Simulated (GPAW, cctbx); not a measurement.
# Bonding in Ca6HfTi as X-rays see it

Aim: compute the bonding part of the density of Ca6HfTi, find which reflections carry it, and see how it biases an ordinary refinement.

The cell comes from substitution in a known structure type and wasn't matched to any measured phase. All numbers below are calculated.

## 1. Relax the structure

The density hangs on the geometry, so cell and atoms are relaxed first, with the symmetry held. The cutoff is set higher than for the density because stress converges slowly with plane waves.

Settings: GPAW 26.7.0, PBE, 570 eV, 4×3×3 k-points (along the axes of the calculation cell), Fermi–Dirac width 0.1 eV, BFGS to 0.03 eV/Å.

```text
cell
1.0
    -5.641000000    0.000000000    0.000000000
     0.000000000   -7.121000000    0.000000000
     0.000000000    3.560500000    6.425500000
Hf Ti Ca
1 1 6
Direct
0.500000000 0.673600000 0.347200000
0.000000000 0.828700000 0.657400000
0.500000000 0.169700000 0.339400000
0.500000000 0.675000000 0.842800000
0.500000000 0.167800000 0.842800000
0.000000000 0.332800000 0.665600000
0.000000000 0.826800000 0.157000000
0.000000000 0.330200000 0.157000000
```

```console
$ OMP_NUM_THREADS=1 mpirun -n 4 gpaw python run.py > gpaw.log
```

```text
BFGS:    0      -22.887255        0.860613
BFGS:    1      -22.921939        0.837210
BFGS:    2      -23.213724        0.486017
BFGS:    3      -23.264556        0.304735
...
BFGS:   31      -23.407823        0.032537
BFGS:   32      -23.408063        0.030667
BFGS:   33      -23.408195        0.029520
cell  5.4163 7.2814 7.8544  117.61 90.00 90.00
volume 274.477 A^3, largest force 0.027 eV/A, largest stress 0.11 GPa
```

After 33 steps the volume has changed by +6.3 % and the energy by -0.521 eV; the largest stress left is 0.11 GPa. It took 19 min on 4 cores of Arm Neoverse V2 (shared host), peak memory 2 GiB.

Relaxed structure: Amm2 (no. 38), a = 5.4163 Å, b = 7.2814 Å, c = 13.9193 Å, α = 90.00°, β = 90.00°, γ = 90.00°.

| atom | mult. | x | y | z |
| --- | --- | --- | --- | --- |
| Hf1 | 2 | 1/2 | 1/2 | 0.2054 |
| Ti1 | 2 | 0 | 1/2 | 0.2920 |
| Ca1 | 2 | 1/2 | 0 | 0.1750 |
| Ca2 | 4 | 1/2 | 0.7317 | 0.4160 |
| Ca3 | 2 | 0 | 0 | 0.3246 |
| Ca4 | 4 | 0 | 0.2694 | 0.0878 |

## 2. The all-electron density

X-rays see the whole electron density, so the PAW density is rebuilt with its core regions. Subtracting spherical free atoms from the same code cancels the cores and leaves the deformation density Δρ, the part due to bonding.

Settings: PBE, 450 eV, 5×4×4 k-points (along the axes of the calculation cell), Fermi–Dirac width 0.1 eV; primitive cell of 8 atoms.

```console
$ OMP_NUM_THREADS=1 mpirun -n 4 gpaw python run.py > gpaw.log
```

```text
|iter:   1|       0s |  -22.741571 | +0.30 |       |
|iter:   2|       4s |  -23.343518 | -0.51 | -1.25 |
|iter:   3|       7s |  -23.446643 | -1.15 | -1.42 |
...
|iter:  16|      49s |  -23.095166c| -7.06 | -4.95c|
|iter:  17|      51s |  -23.095165c| -7.30 | -5.18c|
|iter:  18|      54s |  -23.095168c| -7.60c| -5.60c|
```

```text
gpts.py:43: UserWarning: Initial realspace grid (27,36,40) inconsistent with symmetries.
gpts.py:43: UserWarning: Initial realspace grid (27,36,40) inconsistent with symmetries.
gpts.py:43: UserWarning: Initial realspace grid (27,36,40) inconsistent with symmetries.
gpts.py:43: UserWarning: Initial realspace grid (27,36,40) inconsistent with symmetries.
gpts.py:70: UserWarning: Using symmetrized grid: (27,40,40).
gpts.py:70: UserWarning: Using symmetrized grid: (27,40,40).
gpts.py:70: UserWarning: Using symmetrized grid: (27,40,40).
gpts.py:70: UserWarning: Using symmetrized grid: (27,40,40).
grid (54, 80, 80)  electrons 214.000  moved by bonding 1.325 e
deformation density beyond 0.5 A of the nuclei: max 0.132, min -0.133 e/A^3
atom        x       y       z   Voronoi charge  moment
Hf1    0.5000  0.2946  0.5893      0.047       0.00
Ti2    0.0000  0.2080  0.4161     -0.153       0.00
Ca3    0.5000  0.8250  0.6499      0.001       0.00
Ca4    0.5000  0.8523  0.1680      0.022       0.00
Ca5    0.5000  0.3157  0.1680      0.022       0.00
Ca6    0.0000  0.6754  0.3509      0.037       0.00
Ca7    0.0000  0.6428  0.8243      0.012       0.00
Ca8    0.0000  0.1816  0.8243      0.012       0.00
mean inner potential of superposed free atoms 13.439 V
total magnetic moment 0.000 muB
```

Deformation density in a plane through the shortest contact of the Hf atom at the origin, in 0.01 e/Å³ (clipped at ±99); x from -1.6 to 4.6 Å, y from 2.4 down to -2.4 Å:

```text
  .   1   1   2   2   1   0   0  -1   0   0   0   1   1   1   0
  .   4   3   3   3   3   2   1   1   1   0   0   0   1   1   1
  1   3   3   3   3   3   3   3   2   1   0   0  -1   0   0   1
  2   2   2   1   0   1   2   3   3   2   0  -2  -2  -1   0   0
  4   2   0  -2  -2  -2   0   3   4   3   1   0   0  -2  -1   0
  4   2   2  -1   .  -3  -2   1   3   4   4   .   9   0   0   1
  2   1   2   .   .  -5   0   1   2   2   2   .   .   3   2   3
  1  -1  -2   3   .   1   2   2   3   2  -1   .   4   4   3   4
  0  -1  -4   0   0  -1   1   3   4   3   2   1   1   2   2   2
  0   0  -2  -3  -3  -1   1   3   4   4   3   3   3   2   1  -1
  1   1   0  -1  -1   0   1   2   3   3   3   4   4   3   0   0
  1   1   1   1   0   0   1   1   1   2   3   3   3   2   3   .
  1   1   1   1   1   0   0  -1  -1   0   1   2   2   0   0   .
```

Atoms in or within 0.15 Å of the plane: Hf (0.0, 0.0), Ti (3.0, 0.0) Å. Dots mark points within about 0.45 Å of a nucleus; large values next to them are atomic features.

Ti gains most (-0.15 e) and Hf loses most (+0.05 e), in averages over each element's sites; Ti is the most electronegative element, but the order of the others doesn't follow electronegativity. Along the shortest contact from the Hf atom at the map's origin, Hf–Ti at 2.96 Å, Δρ is +0.02 e/Å³ at the midpoint and highest, +0.04, 2.38 Å from Hf (points within 0.5 Å of a nucleus left out): little piles up between the atoms. At the midpoints of other shortest contacts it is +0.01 (Ti–Ca, 3.30 Å), -0.01 (Ca–Ca, 3.36 Å) and +0.01 (Hf–Ca, 3.38 Å) e/Å³. Point values carry grid noise of about 0.01 e/Å³. The run needed 18 iterations, 63 s.

## 3. From the density to structure factors

The Fourier components of Δρ, added to those of the free atoms, give the static X-ray structure factors; the Mott–Bethe relation turns them into the Fourier components V of the potential that fast electrons feel.

```text
static structure factors of the conventional cell: F in electrons, V (Mott-Bethe) in volts
   h  k  l      d  |F| table  |F| free   |F| DFT   change   |V| free  |V| DFT  change %
   0  0  2  6.9597   138.768   138.725   139.377    0.652     1.871    1.597    -14.7
   0  1  1  6.4519   119.616   119.484   119.887    0.404     1.095    0.954    -12.8
   1  0  0  5.4163    97.196    97.100    96.965   -0.135     0.710    0.743      4.7
   1  0  2  4.2744    81.489    81.394    81.006   -0.388     0.682    0.646     -5.3
   1  1  1  4.1483    91.191    91.151    90.907   -0.244     0.834    0.834      0.1
   0  1  3  3.9129   113.780   113.732   113.667   -0.064     1.110    1.114      0.4
   0  2  0  3.6407   105.665   105.538   105.447   -0.091     0.767    0.777      1.3
   0  0  4  3.4798    90.363    90.403    90.200   -0.203     1.437    1.443      0.4
   0  2  2  3.2260   237.566   237.585   237.389   -0.195     4.193    4.209      0.4
   1  1  3  3.1718    84.230    84.156    83.556   -0.600     0.400    0.427      7.0
   1  2  0  3.0215    91.987    92.006    91.789   -0.217     0.589    0.606      2.8
   1  0  4  2.9277   303.837   303.779   303.296   -0.482     5.473    5.507      0.6
   1  2  2  2.7716   245.696   245.642   245.667    0.026     4.382    4.380     -0.1
   2  0  0  2.7081   333.603   333.431   333.105   -0.326     5.791    5.811      0.3
```

The largest X-ray change is +0.65 e on 002, 0.5 % of |F|. For electrons V goes as (Z − F)/g², so a change of F counts against Z − F, which is small at low angle and wherever the atoms' terms cancel: |V| of 002 moves by -14.7 % (1.87 to 1.60 V) against +0.5 % in |F|. The last three rows still change by up to 0.48 e; the table stops while the angles are still low. The tabulated Hartree–Fock atoms differ from the free DFT atoms by up to 0.17 e, so the choice of reference atom matters too.

## 4. The functional ladder

The same geometry is run with other functionals, to see whether the bonding signal is larger than the spread between approximations. Free atoms are LDA for LDA and PBE otherwise; meta-GGAs and hybrids keep PBE cores. Any other changed setting is in the row's label.

```csv
run,ΔF 002 (e),ΔF 113 (e),ΔF 104 (e),q(Ti) (e),moved (e),time
PBE,+0.652,-0.600,-0.482,-0.153,1.325,63 s
LDA,+0.665,-0.565,-0.362,-0.154,1.252,66 s
r2SCAN,+0.657,-0.606,-0.780,-0.162,1.558,3.4 min
```

At the base's settings ΔF(002) spans +0.652 to +0.665 e, a spread of 2 % of the PBE value; over the three listed reflections the spread is at most 87 %, so the sign holds and the size hangs on the functional. Times are from shared hosts.

## 5. Refining ordinary atoms against data with bonding

Routine crystallography fits spherical atoms. To see the bias, intensities are simulated from tabulated atoms plus the DFT change ΔF, so that bonding alone can misfit (9164 reflections of the full sphere, merged to the counts below, to 0.5 Å, 1 % proportional noise plus counting noise, assumed isotropic U as listed, Δρ smeared by the mean U) and refined with cctbx over different ranges.

| range | data | R1 | GooF | U Hf1 (true 0.0048) | U Ti1 (true 0.0075) | U Ca1 (true 0.0077) | U Ca2 (true 0.0077) | largest shift (Å) | Δρ max, min (e/Å³) |
| --- | --- | --- | --- | --- | --- | --- | --- | --- | --- |
| all data | 2572 | 0.0057 | 0.94 | 0.0048 | 0.0076 | 0.0078 | 0.0077 | 0.0004 | 0.24, -0.26 |
| low resolution, d > 0.84 | 591 | 0.0044 | 0.95 | 0.0049 | 0.0076 | 0.0077 | 0.0079 | 0.0007 | 0.10, -0.11 |
| high order, d < 0.75 | 1761 | 0.0066 | 0.93 | 0.0048 | 0.0076 | 0.0078 | 0.0077 | 0.0005 | 0.21, -0.21 |
| occupancies free, d > 0.7 | 982 | 0.0046 | 0.94 | 0.0048 | 0.0075 | 0.0077 | 0.0078 | 0.0004 | 0.19, -0.15 |

With all data GooF is 0.94, so at this noise the bonding hardly shows; the top residual peak lies 0.47 Å from Ca and 3.15 Å from Ca. No U is off by more than 3 s.u. at low resolution. With Hf1 held at 1 and the scale free, the other occupancies refine to Ti1 1.000(0.002), Ca1 1.000(0.002), Ca2 1.000(0.002) and Ca3 1.000(0.003), within three s.u. of full.

## 6. Answer

Bonding moves 1.32 e in the primitive cell of Ca6HfTi and changes the structure factors of the conventional cell in the table above by at most 0.65 e (002, 0.5 %), and among reflections above 2 % of the strongest by up to 0.7 % (113). The shortest bond, Hf–Ti, has Δρ = +0.02 e/Å³ at its midpoint. At the base's settings ΔF(002) spans +0.652 to +0.665 e, a spread of 2 % of the PBE value; over the three listed reflections the spread is at most 87 %, so the sign holds and the size hangs on the functional. With all data GooF is 0.94, so at this noise the bonding hardly shows. Limits: static density, frozen cores, no spin–orbit coupling.

[Outputs are excerpts: Python notices, other lines and further rows are left out; steps that failed or that the build refused (PBEsol, TPSS) are not shown.]

[Logs are printed without paths, hosts, clocks, repeated set-up lines and the standing remarks that a program may print on its own settings, such as how far it seeks lower states.]
